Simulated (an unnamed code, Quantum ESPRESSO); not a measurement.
# Thickness dependence of 2H-CrSe2, part 4 of 8

Aim: screening, gap and ionisation potential of 2H-CrSe2 against the number of layers.

Quantum ESPRESSO 7.5; plane-wave DFT, PBE, GBRV ultrasoft pseudopotentials; geometry by the unnamed code with PAW datasets.

So far. Step 6 (Potential by pp.x, 1 layer): The slope in the vacuum is 0.100 eV/Å for an applied 0.10 V/Å, as it should be. Step 7 (Band structure, 1 layer: no field): Along this path the valence top lies at K and the conduction bottom at K.

### Step 9. Relaxation with the unnamed code, 2 layers

Level of this step: plane-wave DFT, PBE-D3(BJ), unnamed-code PAW (unnamed code).

System of this step: 2H-CrSe2, 2 layers, AA' stacking. The cell holds 6 atoms: 4 Se and 2 Cr. Its edges and angles: a = 3.210 Å, b = 3.210 Å, c = 26.837 Å, α = 90.0°, β = 90.0°, γ = 120.0°. It derives from CrSe2. Vacuum lies along c.

Contents of input.yaml:

```yaml
crystal:
  lattice:
    - [3.21, 0.0, 0.0]
    - [-1.605, 2.7799415461, 0.0]
    - [0.0, 0.0, 26.8374502675]
  atoms:
    - { symbol: Se, position: [0.3333333333, 0.6666666667, 0.316721593] }
    - { symbol: Cr, position: [0.0, 0.0, 0.3776201713] }
    - { symbol: Se, position: [0.3333333333, 0.6666666667, 0.4385187496] }
    - { symbol: Se, position: [0.0, 0.0, 0.5614812504] }
    - { symbol: Cr, position: [0.3333333333, 0.6666666667, 0.6223798287] }
    - { symbol: Se, position: [0.0, 0.0, 0.683278407] }
kpoints:
  mp_grid: { grid: [12, 12, 1] }
hamiltonian:
  xc: pbe
  dispersion: d3bj
scf:
  occupations: { method: fermi_dirac, width: 0.05 }
  convergence: { dr2_threshold: 1.0e-08 }
efield:
  axis: 3
  dipole_correction: true
  ramp_position: 0.97
  ramp_width: 0.04
relax:
  f_tol: 0.01
  cell: { fix: [c, alpha, beta] }
output:
  write_potential: true
  write_density: true
  volumetric_format: npy
```

Command:

```console
> dft run input.yaml --threads 4 --pin off --max-ram 16384MiB --backend cpu --events-out ev --progress --plain --runs-dir out
```

Numbers of over 12 decimals in the logs are rounded to 6 here.

What it wrote:

```text
[...]
Crystal: 6 atoms, lattice volume = 239.487 Å³
Basis set: ecut = 420 eV, 4745 PW (Γ), exchange–correlation on 48×48×360 points (8 copies of the dense FFT grid, shifted against one another)
Bands: 56, of which v1, the nominal top of the filled ones, is band 46 counted from 1 (45 counted from 0)
Symmetry: 6 space group operations
k-points: 19 of 144 (time reversal used)
[...]
SCF iter   1: F=—  HF=-28636.614332 eV  |F-HF|=—  |Δ(HF+E_count)|=         —  Δρ=4.32e-3  dr2=2.49e-1  ethr=1.77e-3  p=0.000 e·Å  D=1.91e-4 V/Å  ΔV_dip=-0.01 eV  dr2_dipole=1.43e-6  V_vac-E_F(+/−)=4.39/4.40 eV  ⟨swp⟩=9.0  Hψ=4281  notcnv=0
[...]
SCF iter  13: F=-28636.601940 eV  HF=-28636.601940 eV  |F-HF|=2.18e-8  |Δ(HF+E_count)|=   1.37e-8  Δρ=1.40e-6  dr2=5.75e-9  ethr=1.09e-11  p=0.000 e·Å  D=8.38e-6 V/Å  ΔV_dip=-0.00 eV  dr2_dipole=1.15e-12  V_vac-E_F(+/−)=4.77/4.77 eV  ⟨swp⟩=6.6  Hψ=5723  notcnv=0
SCF 1 converged in 13 iterations: F = -28636.601940 eV  dr2 = 5.75e-9
[...]
relax step   1: F+E_penalty+E_count = -28636.60193989 eV  Δ(F+E_penalty+E_count) = +0.000e0 eV  max|allowed force component| = 1.009e0 eV/Å  Δτ_max = 0.0000 Å  P = -3.107 GPa  Ω = 239.487 Å³  fix = [c, alpha, beta]  reactions: c -4.611 GPa  (13 SCF iters, accepted)
Crystal: 6 atoms, lattice volume = 237.601 Å³
Basis set: ecut = 420 eV, 4721 PW (Γ), exchange–correlation on 48×48×360 points (8 copies of the dense FFT grid, shifted against one another)
[...]
SCF iter  13: F=-28636.756468 eV  HF=-28636.756468 eV  |F-HF|=1.71e-9  |Δ(HF+E_count)|=   6.12e-9  Δρ=8.32e-7  dr2=2.81e-9  ethr=1.09e-11  p=0.000 e·Å  D=5.69e-6 V/Å  ΔV_dip=-0.00 eV  dr2_dipole=5.90e-10  V_vac-E_F(+/−)=4.84/4.84 eV  ⟨swp⟩=8.4  Hψ=6128  notcnv=0
SCF 2 converged in 13 iterations: F = -28636.756468 eV  dr2 = 2.81e-9
[...]
relax step   2: F+E_penalty+E_count = -28636.75646816 eV  Δ(F+E_penalty+E_count) = -1.545e-1 eV  max|allowed force component| = 3.658e-1 eV/Å  Δτ_max = 0.1927 Å  P = +0.139 GPa  Ω = 237.601 Å³  energy of the carried Pulay correction = +1.306e-4 eV  fix = [c, alpha, beta]  reactions: c +1.189 GPa  (13 SCF iters, accepted)
Crystal: 6 atoms, lattice volume = 232.501 Å³
Basis set: ecut = 420 eV, 4469 PW (Γ), exchange–correlation on 48×48×360 points (8 copies of the dense FFT grid, shifted against one another)
[...]
SCF iter  14: F=-28636.762980 eV  HF=-28636.762980 eV  |F-HF|=4.47e-9  |Δ(HF+E_count)|=   1.15e-8  Δρ=8.31e-7  dr2=3.58e-9  ethr=1.09e-11  p=-0.000 e·Å  D=-1.86e-6 V/Å  ΔV_dip=0.00 eV  dr2_dipole=2.45e-11  V_vac-E_F(+/−)=4.68/4.68 eV  ⟨swp⟩=8.7  Hψ=5811  notcnv=0
SCF 3 converged in 14 iterations: F = -28636.762980 eV  dr2 = 3.58e-9
relax step   3: F+E_penalty+E_count = -28636.76298021 eV  Δ(F+E_penalty+E_count) = -6.512e-3 eV  max|allowed force component| = 2.097e-1 eV/Å  Δτ_max = 0.1947 Å  P = +0.260 GPa  Ω = 232.501 Å³  energy of the carried Pulay correction = +4.889e-4 eV  fix = [c, alpha, beta]  reactions: c +0.180 GPa  (14 SCF iters, accepted)
[...]
relax step   4: F+E_penalty+E_count = -28636.78095660 eV  Δ(F+E_penalty+E_count) = -1.798e-2 eV  max|allowed force component| = 7.915e-2 eV/Å  Δτ_max = 0.1641 Å  P = -0.204 GPa  Ω = 233.673 Å³  energy of the carried Pulay correction = +4.059e-4 eV  fix = [c, alpha, beta]  reactions: c -0.454 GPa  (14 SCF iters, accepted)
[...]
relax step   5: F+E_penalty+E_count = -28636.78339713 eV  Δ(F+E_penalty+E_count) = -2.441e-3 eV  max|allowed force component| = 1.797e-2 eV/Å  Δτ_max = 0.0416 Å  P = -0.015 GPa  Ω = 233.938 Å³  energy of the carried Pulay correction = +3.871e-4 eV  fix = [c, alpha, beta]  reactions: c -0.017 GPa  (11 SCF iters, accepted)
[...]
relax step   6: F+E_penalty+E_count = -28636.78360713 eV  Δ(F+E_penalty+E_count) = -2.100e-4 eV  max|allowed force component| = 2.594e-3 eV/Å  Δτ_max = 0.0106 Å  P = -0.006 GPa  Ω = 233.843 Å³  energy of the carried Pulay correction = +3.939e-4 eV  fix = [c, alpha, beta]  reactions: c -0.021 GPa  (10 SCF iters, accepted)
[...]
SCF iter   5: F=-28636.783192 eV  HF=-28636.783192 eV  |F-HF|=5.02e-10  |Δ(HF+E_count)|=   5.78e-9  Δρ=5.87e-7  dr2=1.43e-9  ethr=1.09e-11  p=0.000 e·Å  D=3.85e-6 V/Å  ΔV_dip=-0.00 eV  dr2_dipole=6.94e-13  V_vac-E_F(+/−)=4.76/4.76 eV  ⟨swp⟩=10.7  Hψ=6411  notcnv=0
SCF 7 converged in 5 iterations: F = -28636.783192 eV  dr2 = 1.43e-9
relax step   7: F+E_penalty+E_count = -28636.78319233 eV  Δ(F+E_penalty+E_count) = +4.148e-4 eV  max|allowed force component| = 2.740e-3 eV/Å  Δτ_max = 0.0000 Å  P = -0.005 GPa  Ω = 233.843 Å³  fix = [c, alpha, beta]  reactions: c -0.019 GPa  stress off target by 2.69e-3 GPa on what of the cell is left free  SCF on the basis re-selected at this cell (its energy is not comparable with the rows above)  (5 SCF iters)
[...]
SCF converged after 5 iterations
Free energy (F): -28636.783192 eV
[...]
Internal energy: -28636.783118 eV  (E = F + TS)
E sigma→0 (E₀):  -28636.783155 eV
Entropy (-TS):   -0.000074 eV (-0.012 meV/atom)
Fermi energy:    3.202049 eV
Dipole field:    D = 0.000005 V/Å  (p = 0.000006 e·Å, saw-weighted, corrected)
Work function:   Φ+ = 4.7602 eV   Φ− = 4.7604 eV
[...]
--- Forces (eV/Å), atoms counted from 1 ---
  atom   1  Se    -0.00000000     0.00000000     0.00051893
  atom   2  Cr     0.00000000    -0.00000000     0.00074742
  atom   3  Se    -0.00000000     0.00000000     0.00273984
  atom   4  Se     0.00000000    -0.00000000    -0.00273242
  atom   5  Cr    -0.00000000     0.00000000    -0.00074699
  atom   6  Se     0.00000000    -0.00000000    -0.00052821
  max |Σ_I F_I| component: 1.42e-6 eV/Å
--- Stress (GPa, compression-positive) ---
        0.002692       0.000000      -0.000000
        0.000000       0.002692      -0.000000
       -0.000000      -0.000000      -0.019281
  P = ⅓ Tr σ = -0.0046 GPa (-0.046 kbar)
--- Band table (eV; the first three rows and the last of 19) ---
  k-point 0: bands = [... 42 lower, 1.8932, 1.8932, 2.3802, 2.8847, 5.6347, 5.6347, 5.7013, 5.7013, ... 6 higher]
  k-point 1: bands = [... 42 lower, 1.8311, 1.9691, 2.3817, 2.8231, 5.2280, 5.2638, 5.3133, 5.3544, ... 6 higher]
  k-point 2: bands = [... 42 lower, 1.5392, 1.9033, 2.3262, 2.5536, 4.4787, 4.5746, 4.6351, 4.8138, ... 6 higher]
  k-point 18: bands = [... 42 lower, 1.0328, 1.0328, 2.7086, 2.7786, 3.5623, 3.5623, 4.2587, 4.5995, ... 6 higher]
--- Relaxed structure (6 steps of the walk, 6 accepted, 1 SCFs on fresh bases) ---
[...]
cell:  # Å, volume = 233.8427 Å³
    - [3.171947, 0.0, 0]
    - [-1.585974, 2.746987, 0]
    - [0, 0, 26.8374502675]
  atoms:
    - { symbol: Se, position: [0.333333, 0.666667, 0.324487] }
    - { symbol: Cr, position: [5.872257246151544e-18, -2.775557561562893e-17, 0.383099] }
    - { symbol: Se, position: [0.333333, 0.666667, 0.441685] }
    - { symbol: Se, position: [-3.393495771755366e-18, -2.7755575615628907e-17, 0.558315] }
    - { symbol: Cr, position: [0.333333, 0.666667, 0.616901] }
[...]
```

Wall time 56 s (4 threads of Arm Neoverse V1, shared host); peak memory 0.7 GiB.

The steps of the relaxation:

```tsv
step	energy less that of the first step (eV)	largest force component (eV/Å)	pressure (GPa)	volume (Å³)
1	0.0000	1.0092	-3.11	239.49
2	-0.1545	0.3658	0.14	237.60
3	-0.1610	0.2097	0.26	232.50
4	-0.1790	0.0791	-0.20	233.67
5	-0.1815	0.0180	-0.01	233.94
6	-0.1817	0.0026	-0.01	233.84
7*	-0.1813	0.0027	0.00	233.84
```

Relaxation steps marked * repeat the geometry before them on a plane-wave basis chosen anew for their cell, so energy and pressure can jump there.

```tsv
cell as run	before	after	change
a (Å)	3.210	3.172	-1.2 %
b (Å)	3.210	3.172	-1.2 %
```

The atoms that moved most (Å, along periodic axes as changes of fractional coordinates times the final cell, across vacuum about the mean position):

```tsv
atom	dx	dy	dz	length
Se6	0.000	0.000	-0.208	0.208
Se1	0.000	0.000	0.208	0.208
Cr5	0.000	0.000	-0.147	0.147
Cr2	0.000	0.000	0.147	0.147
Se3	0.000	0.000	0.085	0.085
Se4	0.000	0.000	-0.085	0.085
```

Final coordinates:

```xyz
6
Lattice="3.1719 0.0000 0.0000 -1.5860 2.7470 0.0000 0.0000 0.0000 26.8375" Properties=species:S:1:pos:R:3
Se    0.0000    1.8313    8.7084
Cr    0.0000    0.0000   10.2814
Se    0.0000    1.8313   11.8537
Se    0.0000    0.0000   14.9838
Cr    0.0000    1.8313   16.5560
Se    0.0000    0.0000   18.1291
```

This step gave:

| Quantity | Value |
| --- | --- |
| free energy | -28636.7832 eV |
| Fermi energy | 3.202 eV |
| gap by band count | 0.6776 eV |
| dipole along the normal | 6.31e-6 e·Å |
| vacuum level at the upper face over a Fermi level inside the gap | 4.760 eV |
| vacuum level at the lower face over a Fermi level inside the gap | 4.760 eV |

### Step 10. Self-consistent run, 2 layers: no field

Level of this step: plane-wave DFT, PBE, GBRV ultrasoft pseudopotentials (Quantum ESPRESSO 7.5).

Contents of n2.f0.in:

```
&control
  prefix = 'n2.f0'
  outdir = './out'
  pseudo_dir = './pseudo'
  calculation = 'scf'
  tprnfor = .true.
  tefield = .true.
  dipfield = .true.
/
&system
  ibrav = 0
  nat = 6
  ntyp = 2
  ecutwfc = 40
  ecutrho = 200
  occupations = 'smearing'
  smearing = 'fd'
  degauss = 0.004
  edir = 3
  emaxpos = 0.97
  eopreg = 0.04
  eamp = 0.0
  nbnd = 30
/
&electrons
  conv_thr = 1e-09
  mixing_beta = 0.4
  electron_maxstep = 120
  mixing_mode = 'plain'
/
ATOMIC_SPECIES
  Se  78.9710  se_pbe_v1.uspp.F.UPF
  Cr  51.9961  cr_pbe_v1.5.uspp.F.UPF
CELL_PARAMETERS angstrom
  3.17194748010477 0.00000000000000 -0.00000000000000
  -1.58597374005239 2.74698709724077 0.00000000000000
  -0.00000000000000 0.00000000000000 26.83745026750000
ATOMIC_POSITIONS crystal
  Se  0.333333333333 0.666666666667 0.324486739148
  Cr  0.000000000000 -0.000000000000 0.383099019327
  Se  0.333333333333 0.666666666667 0.441684901959
  Se  -0.000000000000 -0.000000000000 0.558315100343
  Cr  0.333333333333 0.666666666667 0.616900979930
  Se  -0.000000000000 -0.000000000000 0.675513259292
K_POINTS automatic
  12 12 1 0 0 0
```

Command:

```console
> OMP_NUM_THREADS=1 mpirun -n 4 pw.x -nk 4 -in n2.f0.in > n2.f0.out
```

What it wrote:

```text
[banner, memory and clock lines left out]
Program PWSCF v.7.5 starts
[...]
number of electrons       =        52.00
     number of Kohn-Sham states=           30
     kinetic-energy cutoff     =      40.0000  Ry
     charge density cutoff     =     200.0000  Ry
[...]
number of k points=    74  Fermi-Dirac smearing, width (Ry)=  0.0040
[...]
Dense  grid:    75619 G-vectors     FFT dimensions: (  27,  27, 240)
[...]
negative rho (up, down):  6.102E-03 0.000E+00
[...]
Starting wfcs are   36 randomized atomic wfcs
[...]
negative rho (up, down):  7.004E-03 0.000E+00
[...]
estimated scf accuracy    <       1.25815548 Ry
[...]
negative rho (up, down):  6.392E-03 0.000E+00
[...]
estimated scf accuracy    <       7.62027744 Ry
[...]
negative rho (up, down):  6.428E-03 0.000E+00
[...]
estimated scf accuracy    <       0.59921515 Ry
[...]
negative rho (up, down):  6.445E-03 0.000E+00
[...]
estimated scf accuracy    <       0.14360989 Ry
[...]
negative rho (up, down):  6.383E-03 0.000E+00
[...]
estimated scf accuracy    <       0.02696342 Ry
[...]
negative rho (up, down):  6.287E-03 0.000E+00
[...]
estimated scf accuracy    <       0.08271697 Ry
[...]
negative rho (up, down):  6.248E-03 0.000E+00
[...]
estimated scf accuracy    <       0.02869490 Ry
[...]
negative rho (up, down):  6.240E-03 0.000E+00
[...]
estimated scf accuracy    <       0.00153699 Ry
[...]
negative rho (up, down):  6.238E-03 0.000E+00
[...]
estimated scf accuracy    <       0.00055265 Ry
[...]
negative rho (up, down):  6.242E-03 0.000E+00
[...]
estimated scf accuracy    <       0.00175139 Ry
[...]
negative rho (up, down):  6.242E-03 0.000E+00
[...]
estimated scf accuracy    <       0.00162788 Ry
[...]
negative rho (up, down):  6.245E-03 0.000E+00
[...]
estimated scf accuracy    <       0.00031534 Ry
[...]
negative rho (up, down):  6.245E-03 0.000E+00
[...]
estimated scf accuracy    <       0.00006840 Ry
[...]
negative rho (up, down):  6.242E-03 0.000E+00
[...]
estimated scf accuracy    <       0.00002893 Ry
[...]
negative rho (up, down):  6.241E-03 0.000E+00
[...]
estimated scf accuracy    <       0.00001376 Ry
[...]
negative rho (up, down):  6.240E-03 0.000E+00
[...]
estimated scf accuracy    <       0.00000081 Ry
[...]
negative rho (up, down):  6.240E-03 0.000E+00
[...]
estimated scf accuracy    <       0.00000041 Ry
[...]
negative rho (up, down):  6.240E-03 0.000E+00
[...]
estimated scf accuracy    <       0.00000003 Ry
[...]
negative rho (up, down):  6.240E-03 0.000E+00
[...]
estimated scf accuracy    <       0.00000002 Ry
[...]
negative rho (up, down):  6.240E-03 0.000E+00
[...]
estimated scf accuracy    <          3.1E-09 Ry
[...]
negative rho (up, down):  6.240E-03 0.000E+00
[...]
estimated scf accuracy    <       0.00000002 Ry
[...]
negative rho (up, down):  6.240E-03 0.000E+00
[...]
Total length         48.6868 bohr
[...]
estimated scf accuracy    <          3.1E-09 Ry
[...]
negative rho (up, down):  6.240E-03 0.000E+00
[...]
Computed dipole along edir(3) :
        Dipole                0.0000 Ry au,          0.0000 Debye
        Dipole field          0.0000 Ry au,
        Potential amp.       -0.0000 Ry
        Total length         48.6868 bohr
[...]
the Fermi energy is     2.2272 ev
!    total energy              =    -525.60513950 Ry
     estimated scf accuracy    <          7.3E-12 Ry
     smearing contrib. (-TS)   =      -0.00001110 Ry
     internal energy E=F+TS    =    -525.60512840 Ry
[...]
one-electron contribution =   -3259.30165765 Ry
     hartree contribution      =    1636.34127259 Ry
     xc contribution           =    -163.89194578 Ry
     ewald contribution        =    1261.24720244 Ry
     electric field correction =       0.00000000 Ry
     convergence has been achieved in  23 iterations
     negative rho (up, down):  6.240E-03 0.000E+00
[...]
Total force =     0.007974     Total SCF correction =     0.000008
[...]
```

Numbers from this step:

| Quantity | Value |
| --- | --- |
| free energy | -7151.2222 eV |
| energy at zero smearing | -7151.2222 eV |
| Fermi energy | 2.227 eV |
| dipole along the normal | 0 e·Å |
| valence top, on the run's zero | 1.913 eV |
| conduction bottom, on the run's zero | 2.589 eV |
| gap by band count | 0.6754 eV |

### Step 11. Electrostatic potential, 2 layers

Contents of n2.f0.pot.in:

```
&inputpp
  prefix = 'n2.f0'
  outdir = './out'
  filplot = 'n2.f0.pot.dat'
  plot_num = 11
/
```

Command:

```console
> OMP_NUM_THREADS=1 mpirun -n 4 pp.x -in n2.f0.pot.in > n2.f0.pot.out
```

Numbers from this step:

| Item | Value |
| --- | --- |
| slope of the potential above | 4.71e-5 eV/Å |
| upper vacuum line continued to the top atoms, over the valence top | 5.076 eV |
| slope of the potential below | -3.38e-5 eV/Å |
| lower vacuum line continued to the bottom atoms, over the valence top | 5.076 eV |
| vacuum level at the upper face over the valence top of the mesh | 5.076 eV |
| vacuum level at the lower face over the valence top of the mesh | 5.076 eV |

### Step 12. Ground state, 2 layers: field 0.1 V/Å

n2.f1.in, as its differences from the input of step 10:

```diff
@@ -1,3 +1,3 @@
 &control
-  prefix = 'n2.f0'
+  prefix = 'n2.f1'
   outdir = './out'
@@ -21,3 +21,3 @@
   eopreg = 0.04
-  eamp = 0.0
+  eamp = 0.00194469
   nbnd = 30
@@ -29,2 +29,3 @@
   mixing_mode = 'plain'
+  startingpot = 'file'
 /
```

Command:

```console
> cp -r out/n2.f0.save out/n2.f1.save
> OMP_NUM_THREADS=1 mpirun -n 4 pw.x -nk 4 -in n2.f1.in > n2.f1.out
```

What it wrote:

```text
[banner, memory and clock lines left out]
Program PWSCF v.7.5 starts
[...]
number of electrons       =        52.00
     number of Kohn-Sham states=           30
     kinetic-energy cutoff     =      40.0000  Ry
     charge density cutoff     =     200.0000  Ry
[...]
number of k points=    74  Fermi-Dirac smearing, width (Ry)=  0.0040
[...]
Dense  grid:    75619 G-vectors     FFT dimensions: (  27,  27, 240)
[...]
The initial density is read from file :
[...]
negative rho (up, down):  6.240E-03 0.000E+00
[...]
Starting wfcs are   36 randomized atomic wfcs
[...]
negative rho (up, down):  6.248E-03 0.000E+00
[...]
estimated scf accuracy    <       0.03614636 Ry
[...]
negative rho (up, down):  7.214E-03 0.000E+00
[...]
estimated scf accuracy    <      59.45562067 Ry
[...]
negative rho (up, down):  6.713E-03 0.000E+00
[...]
estimated scf accuracy    <       0.11989625 Ry
[...]
negative rho (up, down):  6.472E-03 0.000E+00
[...]
estimated scf accuracy    <       0.00866647 Ry
[...]
negative rho (up, down):  6.335E-03 0.000E+00
[...]
estimated scf accuracy    <       0.01006971 Ry
[...]
negative rho (up, down):  6.279E-03 0.000E+00
[...]
estimated scf accuracy    <       0.00888190 Ry
[...]
negative rho (up, down):  6.255E-03 0.000E+00
[...]
estimated scf accuracy    <       0.00742190 Ry
[...]
negative rho (up, down):  6.245E-03 0.000E+00
[...]
estimated scf accuracy    <       0.00614812 Ry
[...]
negative rho (up, down):  6.242E-03 0.000E+00
[...]
estimated scf accuracy    <       0.00574588 Ry
[...]
negative rho (up, down):  6.240E-03 0.000E+00
[...]
estimated scf accuracy    <       0.00458495 Ry
[...]
negative rho (up, down):  6.247E-03 0.000E+00
[...]
estimated scf accuracy    <       0.00417476 Ry
[...]
negative rho (up, down):  6.244E-03 0.000E+00
[...]
estimated scf accuracy    <       0.00020443 Ry
[...]
negative rho (up, down):  6.242E-03 0.000E+00
[...]
estimated scf accuracy    <       0.00011483 Ry
[...]
negative rho (up, down):  6.241E-03 0.000E+00
[...]
estimated scf accuracy    <       0.00008625 Ry
[...]
negative rho (up, down):  6.241E-03 0.000E+00
[...]
estimated scf accuracy    <       0.00002858 Ry
[...]
negative rho (up, down):  6.241E-03 0.000E+00
[...]
estimated scf accuracy    <       0.00000700 Ry
[...]
negative rho (up, down):  6.240E-03 0.000E+00
[...]
estimated scf accuracy    <       0.00000088 Ry
[...]
negative rho (up, down):  6.240E-03 0.000E+00
[...]
estimated scf accuracy    <       0.00000024 Ry
[...]
negative rho (up, down):  6.240E-03 0.000E+00
[...]
estimated scf accuracy    <       0.00000004 Ry
[...]
negative rho (up, down):  6.240E-03 0.000E+00
[...]
estimated scf accuracy    <       0.00000003 Ry
[...]
negative rho (up, down):  6.240E-03 0.000E+00
[...]
estimated scf accuracy    <          1.3E-09 Ry
[...]
negative rho (up, down):  6.240E-03 0.000E+00
[...]
Computed dipole along edir(3) :
        Dipole                0.1013 Ry au,          0.2576 Debye
        Dipole field          0.0008 Ry au,
        E field amplitude [Ha a.u.]:  1.9447E-03
        Potential amp.        0.1108 Ry
        Total length         48.6868 bohr
[...]
the Fermi energy is     2.2397 ev
!    total energy              =    -525.60533645 Ry
     estimated scf accuracy    <          4.0E-10 Ry
     smearing contrib. (-TS)   =      -0.00001208 Ry
     internal energy E=F+TS    =    -525.60532437 Ry
[...]
one-electron contribution =   -3259.30003714 Ry
     hartree contribution      =    1636.33972732 Ry
     xc contribution           =    -163.89190463 Ry
     ewald contribution        =    1261.24720244 Ry
     electric field correction =      -0.00031236 Ry
     convergence has been achieved in  22 iterations
     negative rho (up, down):  6.240E-03 0.000E+00
[...]
Total force =     0.008028     Total SCF correction =     0.000123
[...]
```

Read from the output:

```
free energy                          : -7151.2249 eV
energy at zero smearing              : -7151.2248 eV
Fermi energy                         : 2.240 eV
dipole along the normal              : 0.05363 e·Å
valence top, on the run's zero       : 1.930 eV
conduction bottom, on the run's zero : 2.572 eV
gap by band count                    : 0.6415 eV
```

### Step 13. Potential by pp.x, 2 layers

Contents of n2.f1.pot.in:

```
&inputpp
  prefix = 'n2.f1'
  outdir = './out'
  filplot = 'n2.f1.pot.dat'
  plot_num = 11
/
```

Command:

```console
> OMP_NUM_THREADS=1 mpirun -n 4 pp.x -in n2.f1.pot.in > n2.f1.pot.out
```

Numbers from this step:

- slope of the potential above: 0.1000 eV/Å
- upper vacuum line continued to the top atoms, over the valence top: 4.989 eV
- slope of the potential below: 0.09996 eV/Å
- lower vacuum line continued to the bottom atoms, over the valence top: 5.161 eV

The slope in the vacuum is 0.100 eV/Å for an applied 0.10 V/Å, as it should be.

(Continued in part 5 of 8.)

[Logs are printed without paths, hosts, clocks, repeated set-up lines and the standing remarks that a program may print on its own settings, such as how far it seeks lower states.]

[Hosts, paths, dates, database ids (printed as entryN), source tags and the programs' standing remarks are cut or masked in the printed files.]

[Maps of the electrostatic potential energy from the unnamed code leave out the sawtooth potential of an applied field or a dipole correction, so their vacuum need not be flat; planar profiles and work functions include it.]
